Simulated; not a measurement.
# The stack of 2H-WSSe under Zr2CCl2 MXene, shifted by two thirds of the diagonal between two gates, part 2 of 3

Aim: screening and gap of the neutral stack of 2H-WSSe under Zr2CCl2 MXene, shifted by two thirds of the diagonal between oppositely charged gates.

Plane-wave DFT, r2SCAN-D4, built-in PAW (the session's first sound run).

So far. Step 2 (Relaxing the slab): The lattice constant a goes from 3.269 to 3.355 Å.

### Step 3. Gated layer, displacement field 0

The slab is cut off from its images along the normal. Two sheets of opposite charge stand for the gates, so the stack stays neutral in a displacement field; barriers ahead of the sheets keep electrons from leaking to them. The uncharged case sets the zero.

The cell differs from the one that the last finished run ended in (c 56.588 → 55.169 Å).

input.yaml reads:

```yaml
crystal:
  lattice:
    - [3.355335008, 0.0, 0.0]
    - [-1.677667504, 2.9058053551, 0.0]
    - [0.0, 0.0, 55.1691523784]
  atoms:
    - { symbol: Se, position: [0.3333333333, 0.6666666667, 0.3878979299] }
    - { symbol: W, position: [0.0, 0.0, 0.4179082194] }
    - { symbol: S, position: [0.3333333333, 0.6666666667, 0.444856842] }
    - { symbol: Cl, position: [0.0, 0.0, 0.5024985921] }
    - { symbol: Zr, position: [0.3333333333, 0.6666666667, 0.5352213589] }
    - { symbol: C, position: [0.6666666667, 0.3333333333, 0.557247023] }
    - { symbol: Zr, position: [0.0, 0.0, 0.579236097] }
    - { symbol: Cl, position: [0.3333333333, 0.6666666667, 0.6121020701] }
  periodic: [true, true, false]
  symmetry: { detect: true }
kpoints:
  mp_grid: { grid: [24, 24, 1] }
  band_path:
    path: [[0, 0, 0], [0.5, 0, 0], [0.33333333, 0.33333333, 0], [0, 0, 0]]
    npoints: 16
hamiltonian:
  xc: r2scan
  dispersion: d4
scf:
  occupations: { method: fermi_dirac, width: 0.02585 }
  convergence: { dr2_threshold: 1.0e-10 }
output:
  forces: true
  eigenvalues: true
  dos: { projected: true, e_range: [-3, 3], de: 0.01 }
  write_potential: true
  write_density: true
  volumetric_format: npy
  elf: true
external_charges:
  - { charge: 0, barrier: 10, axis: 3, height: 37.269, sigma: 0.25 }
  - { charge: 0, barrier: 10, axis: 3, height: 17.9, sigma: 0.25 }
```

Run with:

```bash
$ dft run input.yaml --threads 4 --pin off --max-ram 12288MiB --backend cpu --events-out ev --progress --plain --runs-dir out
```

Numbers of over 12 decimals in the logs are rounded to 6 here.

The log of the run:

```text
[...]
Crystal: 8 atoms, lattice volume = 537.897 Å³
Basis set: ecut = 500 eV, 13545 PW (Γ), exchange–correlation on 100×100×1620 points (64 copies of the dense FFT grid, shifted against one another)
Bands: 47, of which v1, the nominal top of the filled ones, is band 39 counted from 1 (38 counted from 0)
Symmetry: 6 space group operations
[...]
k-points: 61 of 576 (time reversal used)
[...]
SCF iter   1: F=—  HF=-27601.332442 eV  |F-HF|=—  |Δ(HF+E_count)|=         —  Δρ=4.01e-3  dr2=1.81e-1  dr2_τ=2.34e-1  ethr=1.77e-3  ⟨swp⟩=13.6  Hψ=19596  notcnv=0  defer=13
[...]
SCF iter  17: F=-27601.480696 eV  HF=-27601.480696 eV  |F-HF|=1.45e-9  |Δ(HF+E_count)|=  4.73e-10  Δρ=1.19e-7  dr2=4.66e-11  dr2_τ=6.11e-12  ethr=1.00e-12  ⟨swp⟩=23.1  Hψ=28587  notcnv=0
SCF 1 converged in 17 iterations: F = -27601.480696 eV  dr2 = 4.66e-11
[...]
NSCF: frozen V_eff on 49 k-points
[...]
SCF converged after 17 iterations
Free energy (F): -27601.480696 eV
[...]
Internal energy: -27601.477082 eV  (E = F + TS)
E sigma→0 (E₀):  -27601.478889 eV
Entropy (-TS):   -0.003614 eV (-0.452 meV/atom)
Fermi energy:    -4.087319 eV
[...]
--- Forces (eV/Å), atoms and charges each counted from 1 ---
  atom   1  Se     0.00000000    -0.00000000     0.00449897
  atom   2  W      0.00000000     0.00000000     0.00174384
  atom   3  S      0.00000000     0.00000000    -0.00061193
  atom   4  Cl     0.00000000     0.00000000     0.02274948
  atom   5  Zr    -0.00000000    -0.00000000    -0.06786409
  atom   6  C     -0.00000000    -0.00000000     0.00209433
  atom   7  Zr     0.00000000     0.00000000     0.06413760
  atom   8  Cl    -0.00000000    -0.00000000    -0.02274197
  external charge   1     0.00000000     0.00000000     0.00169157
  external charge   2     0.00000000     0.00000000    -0.00570420
  max |Σ_I F_I| component, the external charges' with the atoms': 6.39e-6 eV/Å
--- Band table (eV; the first three rows and the last of 61) ---
  k-point 0: bands = [... 35 lower, -7.0896, -7.0896, -5.1165, -4.0116, -4.0116, -3.8052, -2.6359, -2.6359, ... 4 higher]
  k-point 1: bands = [... 35 lower, -7.1105, -7.0304, -5.1431, -4.0755, -3.9714, -3.7861, -2.6694, -2.5874, ... 4 higher]
  k-point 2: bands = [... 35 lower, -7.1654, -6.8971, -5.2280, -4.2659, -3.8543, -3.7168, -2.7617, -2.5617, ... 4 higher]
  k-point 60: bands = [... 35 lower, -7.6547, -7.5438, -5.5559, -4.1489, -3.5729, -3.0574, -3.0460, -1.9998, ... 4 higher]
```

Elapsed: 3.4 min, on 4 threads of Arm Neoverse V1, shared host; peak memory 2.9 GiB.

Numbers from this step:

| Property | Result |
| --- | --- |
| energy at zero smearing | -27601.4789 eV |
| potential beyond the upper barrier and gate, less the barrier, from the Fermi level | 4.184 eV |

Running mean over a fixed 2.6 Å (it still follows the layers) of the planar mean; beyond a gate it holds the 10 eV model barrier. Table of electron's electrostatic potential energy less the Fermi level by z:

z (Å), electron's electrostatic potential energy less the Fermi level (eV) and a bar from the least value:
```
        4       14.0 ##############################
        5       14.0 ##############################
        6       14.0 ##############################
        7       14.0 ##############################
        8       14.0 ##############################
        9       14.0 ##############################
       10       14.0 ##############################
       11       14.0 ##############################
       12       14.0 ##############################
       13       14.0 ##############################
       14       14.0 ##############################
       15       14.0 ##############################
       16       14.0 ##############################
       17       12.4 ############################
       18        8.6 ########################
       19        4.6 ###################
       20        1.2 ###############
       21       -2.7 ##########
       22       -8.9 ###
       23      -10.9 #
       24       -9.9 ##
       25       -3.0 ##########
       26        0.8 ###############
       27       -1.4 ############
       28       -5.6 #######
       29      -10.4 ##
       30      -11.3 #
       31      -11.8 
       32      -10.5 #
       33       -9.4 ###
       34       -3.2 ##########
       35        0.8 ###############
       36        4.4 ###################
       37        8.1 #######################
       38       12.0 ###########################
       39       14.1 ##############################
       40       14.2 ##############################
       41       14.2 ##############################
       42       14.2 ##############################
       43       14.2 ##############################
       44       14.2 ##############################
       45       14.2 ##############################
       46       14.2 ##############################
       47       14.2 ##############################
       48       14.2 ##############################
       49       14.2 ##############################
       50       14.2 ##############################
       51       14.2 ##############################
```

The density of states has structure finer than the step of the table below, so its rows give means over 0.2 eV, whole bins alone (the curve runs from -3 to 1.95 eV). Peaks (eV: height): -2.74: 3.94, -2.17: 7.66, 0.92: 16.8, 1.17: 18.5, 1.32: 6.46, 1.42: 7.98.

The density of states by energy, zero at the Fermi level; means over each step:

```
energy (eV)  density of states (states/eV a cell)
       -2.8                                  2.42
       -2.6                                 0.444
       -2.4                                  1.17
       -2.2                                  4.08
       -2.0                                  2.98
       -1.8                                  2.16
       -1.6                                  1.77
       -1.4                                  1.34
       -1.2                                  1.42
       -1.0                                  1.32
       -0.8                                  1.25
       -0.6                                 0.821
       -0.4                                 0.614
       -0.2                                 0.564
        0.0                                  1.35
        0.2                                  2.26
        0.4                                  2.07
        0.6                                  1.98
        0.8                                  5.28
        1.0                                  4.94
        1.2                                  6.41
        1.4                                  5.18
        1.6                                  3.68
        1.8                                  3.37
```

Projected DOS per atom over height of the atomic layer and energy from the Fermi level. Layers: Se W S Cl Zr C Zr Cl from below.

Values in states/eV, 22 rows by 8 columns, each cell a mean:
```
0.35 1.13 0.36 0.07 0.60 0.05 0.66 0.08
0.41 1.42 0.59 0.05 0.44 0.05 0.51 0.06
0.53 2.42 0.80 0.05 0.48 0.04 0.50 0.05
1.04 3.37 0.46 0.05 0.43 0.04 0.44 0.05
0.88 3.39 0.42 0.05 0.50 0.05 0.51 0.05
0.36 1.46 0.19 0.05 0.51 0.04 0.51 0.05
0.04 0.45 0.03 0.06 0.61 0.05 0.61 0.06
0.02 0.31 0.01 0.07 0.86 0.05 0.86 0.07
0.01 0.21 0.01 0.04 0.62 0.03 0.62 0.04
0.00 0.04 0.00 0.02 0.22 0.03 0.22 0.02
0.00 0.00 0.00 0.03 0.26 0.04 0.26 0.03
0.00 0.00 0.00 0.04 0.35 0.06 0.36 0.04
0.00 0.00 0.00 0.07 0.54 0.10 0.55 0.07
0.02 0.21 0.09 0.05 0.44 0.08 0.44 0.05
0.02 0.28 0.11 0.05 0.38 0.07 0.38 0.04
0.05 0.57 0.13 0.04 0.35 0.06 0.35 0.04
0.10 0.99 0.20 0.03 0.32 0.05 0.32 0.03
0.20 1.63 0.37 0.03 0.29 0.04 0.29 0.03
0.25 2.28 0.60 0.02 0.25 0.02 0.24 0.02
0.03 0.40 0.11 0.00 0.08 0.00 0.08 0.00
0.83 0.15 0.46 0.01 0.00 0.01 0.00 0.00
1.11 0.27 0.69 0.02 0.01 0.01 0.01 0.01
```
Columns: height of the atomic layer (Å) from 21.4 to 33.8 (not evenly spaced); rows upwards: energy from the Fermi level (eV) from -2.98 to 1.92.

The electronic bands at the labelled points (eV, zero at the Fermi level):

```
  point  band 36  band 37  band 38  band 39  band 40  band 41  band 42  band 43
      Γ    -3.00    -3.00    -1.03     0.08     0.08     0.28     1.45     1.45
halfway    -3.25    -2.95    -2.04    -1.43     0.92     1.05     1.08     1.30
      M    -3.09    -2.90    -2.44    -2.23     0.94     1.32     2.20     2.63
halfway    -3.45    -3.37    -1.86    -1.21     0.60     1.70     1.82     2.26
      K    -3.57    -3.46    -1.47    -0.06     0.51     1.03     1.04     2.09
halfway    -3.56    -2.78    -2.10    -0.85    -0.05     0.71     1.17     1.53
      Γ    -3.00    -3.00    -1.03     0.08     0.08     0.28     1.45     1.45
```

Force by atom:

```
atom  x (eV/Å)  y (eV/Å)  z (eV/Å)    size
 Se1    0.0000    0.0000    0.0045  0.0045
  W2    0.0000    0.0000    0.0017  0.0017
  S3    0.0000    0.0000   -0.0006  0.0006
 Cl4    0.0000    0.0000    0.0227  0.0227
 Zr5    0.0000    0.0000   -0.0679  0.0679
  C6    0.0000    0.0000    0.0021  0.0021
 Zr7    0.0000    0.0000    0.0641  0.0641
 Cl8    0.0000    0.0000   -0.0227  0.0227
```

Electrostatic potential energy in the ca plane at fractional y = 0.667, with atoms of Se and S and Zr and Cl within 0.2 Å of it. With pseudopotentials it is smooth inside the atoms' cores, unlike the true potential.

Ten even steps from '0' (-56 eV) to '9' (7 eV), each cell a mean:
```
77656788888888877787778877656778888888888999
76556788888888877788888877656678888888888999
77667778888888887877777887766778888888888999
67777755688888888775335788777776567888888999
57887522368888888752002578888763115888888999
46887323258888888740000478888750003788888999
46887322258888888751000578888751004788888999
57777643578888888763114678877775346888888999
77767777788888888876667787767777778888888999
```
Columns run along c (16.0 Å, from fractional 0.40 to 0.69 of the cell; values clipped at the 3rd and 97th percentile), rows up along a (3.4 Å). Atoms in or near the plane, at fractional coordinates: S at (0.44, 0.33), Zr at (0.54, 0.33), Cl at (0.61, 0.33).

ELF in the ca plane at fractional y = 0.667, with atoms of Se and S and Zr and Cl within 0.2 Å of it. It is the smooth field of the valence electrons, not physical close to the nuclei.

Ten even steps from '0' (0.00) to '9' (0.94), each cell a mean:
```
21231233210015788741125663233112221000000000
11231111100016888741136763233101100000000000
42222356541004777621123554221125664310000000
75224788886101355213653233210268998742000000
76225865899300011037777323311588789863100000
65226721799500000058338413322687369974100000
75226743799400000048558413322587579874100000
75225888997200233126875223211378899853000000
63223577763003566511332353211147887531000000
```
Columns run along c (16.0 Å, from fractional 0.40 to 0.69 of the cell), rows up along a (3.4 Å). Atoms in or near the plane, at fractional coordinates: S at (0.44, 0.33), Zr at (0.54, 0.33), Cl at (0.61, 0.33).

Valence density in the ca plane at fractional y = 0.667, with atoms of Se and S and Zr and Cl within 0.2 Å of it. It is the smooth field of the valence electrons, not physical close to the nuclei.

Ten steps, logarithmic in the rise over the least value, from '0' (0 e/Å³) to '9' (30 e/Å³), each cell a mean:
```
00111122111000000012211001112222110000000000
00011122111000000012211001112222210000000000
01111111111110000011111111111111111111000000
12322111122221000001111233211111112232100000
35753111233332100000002455421100013333210000
48984211232232100000013555521000023323310000
37973211232232100000013555421000013333310000
23442111223321000000011344311110012333210000
11221111112210000011111122111111111121100000
```
Columns run along c (16.0 Å, from fractional 0.37 to 0.66 of the cell), rows up along a (3.4 Å). Atoms in or near the plane, at fractional coordinates: Se at (0.39, 0.33), S at (0.44, 0.33), Zr at (0.54, 0.33), Cl at (0.61, 0.33).

There is no gap.

### Step 4. Gated layer, displacement field 0.543 V/nm

input.yaml, as its differences from that of step 3:

```diff
@@ -30,3 +30,2 @@
   eigenvalues: true
-  dos: { projected: true, e_range: [-3, 3], de: 0.01 }
   write_potential: true
@@ -34,5 +33,6 @@
   volumetric_format: npy
-  elf: true
 external_charges:
   - { charge: 0, barrier: 10, axis: 3, height: 37.269, sigma: 0.25 }
+  - { charge: -0.002925, axis: 3, height: 38.769, sigma: 0.5 }
   - { charge: 0, barrier: 10, axis: 3, height: 17.9, sigma: 0.25 }
+  - { charge: 0.002925, axis: 3, height: 16.4, sigma: 0.5 }
```

The log of the run:

```text
[...]
Crystal: 8 atoms, lattice volume = 537.897 Å³
Basis set: ecut = 500 eV, 13545 PW (Γ), exchange–correlation on 100×100×1620 points (64 copies of the dense FFT grid, shifted against one another)
Bands: 47, of which v1, the nominal top of the filled ones, is band 39 counted from 1 (38 counted from 0)
Symmetry: 6 space group operations
[...]
k-points: 61 of 576 (time reversal used)
[...]
SCF iter   1: F=—  HF=-27601.335826 eV  |F-HF|=—  |Δ(HF+E_count)|=         —  Δρ=4.24e-3  dr2=2.76e-1  dr2_τ=2.35e-1  ethr=1.77e-3  ⟨swp⟩=14.1  Hψ=19937  notcnv=0  defer=14
[...]
SCF iter  14: F=-27601.479498 eV  HF=-27601.479498 eV  |F-HF|=1.58e-9  |Δ(HF+E_count)|=  1.24e-10  Δρ=1.05e-7  dr2=6.03e-11  dr2_τ=5.26e-12  ethr=1.00e-12  ⟨swp⟩=23.9  Hψ=28918  notcnv=0
SCF 1 converged in 14 iterations: F = -27601.479498 eV  dr2 = 6.03e-11
[...]
SCF converged after 14 iterations
Free energy (F): -27601.479498 eV
[...]
Internal energy: -27601.475855 eV  (E = F + TS)
E sigma→0 (E₀):  -27601.477676 eV
Entropy (-TS):   -0.003643 eV (-0.455 meV/atom)
Fermi energy:    -4.095315 eV
[...]
--- Forces (eV/Å), atoms and charges each counted from 1 ---
  atom   1  Se    -0.00000000    -0.00000000     0.01030097
  atom   2  W      0.00000000     0.00000000     0.00084467
  atom   3  S      0.00000000     0.00000000    -0.00540128
  atom   4  Cl     0.00000000     0.00000000     0.02108731
  atom   5  Zr    -0.00000000    -0.00000000    -0.06821758
  atom   6  C      0.00000000    -0.00000000     0.00058960
  atom   7  Zr     0.00000000     0.00000000     0.07811445
  atom   8  Cl     0.00000000    -0.00000000    -0.03307064
  external charge   1     0.00000000     0.00000000     0.00163455
  external charge   2     0.00000000     0.00000000    -0.00007942
  external charge   3     0.00000000     0.00000000    -0.00588998
  external charge   4     0.00000000     0.00000000     0.00007931
  max |Σ_I F_I| component, the external charges' with the atoms': 8.03e-6 eV/Å
--- Band table (eV; the first three rows and the last of 61) ---
  k-point 0: bands = [... 35 lower, -7.0944, -7.0944, -5.1346, -4.0184, -4.0184, -3.8110, -2.6536, -2.6536, ... 4 higher]
  k-point 1: bands = [... 35 lower, -7.1154, -7.0509, -5.1612, -4.0822, -3.9782, -3.7918, -2.6874, -2.6050, ... 4 higher]
  k-point 2: bands = [... 35 lower, -7.1704, -6.9192, -5.2458, -4.2725, -3.8610, -3.7225, -2.7811, -2.5804, ... 4 higher]
  k-point 60: bands = [... 35 lower, -7.6750, -7.5508, -5.5737, -4.1662, -3.5782, -3.0625, -3.0536, -2.0186, ... 4 higher]
```

Run time: 3.2 min. Hardware: 4 threads; peak memory 2.7 GiB.

This step gave:

- energy at zero smearing: -27601.4777 eV
- potential beyond the upper barrier and gate, less the barrier, from the Fermi level: 4.424 eV

Electronic bands along the path, in eV, zero at the Fermi level:

```
  point  band 36  band 37  band 38  band 39  band 40  band 41  band 42  band 43
      Γ    -3.00    -3.00    -1.04     0.08     0.08     0.28     1.44     1.44
halfway    -3.24    -2.96    -2.05    -1.43     0.91     1.04     1.07     1.30
      M    -3.09    -2.92    -2.43    -2.24     0.93     1.31     2.20     2.62
halfway    -3.45    -3.38    -1.87    -1.21     0.59     1.69     1.82     2.26
      K    -3.58    -3.46    -1.48    -0.07     0.52     1.03     1.04     2.08
halfway    -3.56    -2.80    -2.11    -0.84    -0.05     0.69     1.16     1.52
      Γ    -3.00    -3.00    -1.04     0.08     0.08     0.28     1.44     1.44
```

Force by atom:

```
atom  x (eV/Å)  y (eV/Å)  z (eV/Å)    size
 Se1    0.0000    0.0000    0.0103  0.0103
  W2    0.0000    0.0000    0.0008  0.0008
  S3    0.0000    0.0000   -0.0054  0.0054
 Cl4    0.0000    0.0000    0.0211  0.0211
 Zr5    0.0000    0.0000   -0.0682  0.0682
  C6    0.0000    0.0000    0.0006  0.0006
 Zr7    0.0000    0.0000    0.0781  0.0781
 Cl8    0.0000    0.0000   -0.0331  0.0331
```

There is no gap.

Of the bands kept, 2 cross the Fermi level on this path.

### Step 5. Gated layer, displacement field 1.09 V/nm

input.yaml, as its differences from that of step 4:

```diff
@@ -35,4 +35,4 @@
   - { charge: 0, barrier: 10, axis: 3, height: 37.269, sigma: 0.25 }
-  - { charge: -0.002925, axis: 3, height: 38.769, sigma: 0.5 }
+  - { charge: -0.00585, axis: 3, height: 38.769, sigma: 0.5 }
   - { charge: 0, barrier: 10, axis: 3, height: 17.9, sigma: 0.25 }
-  - { charge: 0.002925, axis: 3, height: 16.4, sigma: 0.5 }
+  - { charge: 0.00585, axis: 3, height: 16.4, sigma: 0.5 }
```

The log of the run:

```text
[...]
Crystal: 8 atoms, lattice volume = 537.897 Å³
Basis set: ecut = 500 eV, 13545 PW (Γ), exchange–correlation on 100×100×1620 points (64 copies of the dense FFT grid, shifted against one another)
Bands: 47, of which v1, the nominal top of the filled ones, is band 39 counted from 1 (38 counted from 0)
Symmetry: 6 space group operations
[...]
k-points: 61 of 576 (time reversal used)
[...]
--- Band table (eV; the first three rows and the last of 61) ---
  k-point 0: bands = [... 35 lower, -7.0998, -7.0998, -5.1525, -4.0260, -4.0260, -3.8176, -2.6709, -2.6709, ... 4 higher]
  k-point 1: bands = [... 35 lower, -7.1209, -7.0709, -5.1789, -4.0897, -3.9858, -3.7984, -2.7050, -2.6222, ... 4 higher]
  k-point 2: bands = [... 35 lower, -7.1761, -6.9411, -5.2634, -4.2799, -3.8686, -3.7290, -2.8003, -2.5986, ... 4 higher]
  k-point 60: bands = [... 35 lower, -7.6950, -7.5587, -5.5913, -4.1831, -3.5843, -3.0685, -3.0620, -2.0372, ... 4 higher]
[key lines of the parts left out:]
SCF converged after 15 iterations
Free energy (F): -27601.477033 eV
Fermi energy:    -4.104188 eV
```

Elapsed: 3.3 min, on 4 threads; peak memory 3 GiB; 13 min of CPU time.

There is no gap.

[end of part 2 of 3]

[Logs are printed without paths, hosts, clocks, repeated set-up lines and the standing remarks that a program may print on its own settings, such as how far it seeks lower states.]

[Hosts, paths, dates, database ids (printed as entryN), source tags and the programs' standing remarks are cut or masked in the printed files.]

[Maps of the electrostatic potential energy from the program leave out the sawtooth potential of an applied field or a dipole correction, so their vacuum need not be flat; planar profiles and work functions include it.]
